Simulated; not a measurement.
Computed results, one entry a study.

### Y2NS2 MXene bilayer (AA) in a perpendicular field

The cell holds 10 atoms: 4 S, 4 Y and 2 N. Its edges and angles: a = 3.679 Å, b = 3.679 Å, c = 32.514 Å, α = 90.0°, β = 90.0°, γ = 120.0°. Regions: layer 1: Y2NS2 MXene, 5 atoms (2 S, 2 Y and 1 N); layer 2: Y2NS2 MXene, 5 atoms (2 S, 2 Y and 1 N). Vacuum lies along c.

```
method                                     : plane-wave DFT, PBE-D3(BJ), built-in PAW (and 1 further level or step)
program                                    : unnamed code
settings of one run                        : cutoff 420 eV, 18×18×1 k-mesh, smearing width 0.02585 eV, 2 layers, stack Y2NS2 MXene bilayer (AA), PAW set soft 2
cost                                       : 9 runs, 9.8 min in all on 4 threads of Intel Xeon 6975P-C (Granite Rapids), shared host (the runs of this entry)
notes                                      : The program’s warnings: xc potential rough in thin density. The first relaxation ran with spin and lost its moment, and the later runs have none; other magnetic states were not tried. Spin-orbit coupling is left out. The MXene’s terminations sit over the metal atoms of its far layer; the site over carbon or nitrogen, which some compounds prefer, was not run.
gap without field                          : none
work function, upper face                  : 7.21 eV
equivalent conductor thickness, atoms held : 16.4 Å
```

The induced dipole equals that of a perfect conductor 16.36 Å thick, while the outer atoms lie 14.51 Å apart. There is no gap over 0.03 eV, with or without the field.

[Logs are printed without paths, hosts, clocks, repeated set-up lines and the standing remarks that a program may print on its own settings, such as how far it seeks lower states.]

[Hosts, paths, dates, database ids (printed as entryN), source tags and the programs' standing remarks are cut or masked in the printed files.]

[Maps of the electrostatic potential energy from the program leave out the sawtooth potential of an applied field or a dipole correction, so their vacuum need not be flat; planar profiles and work functions include it.]
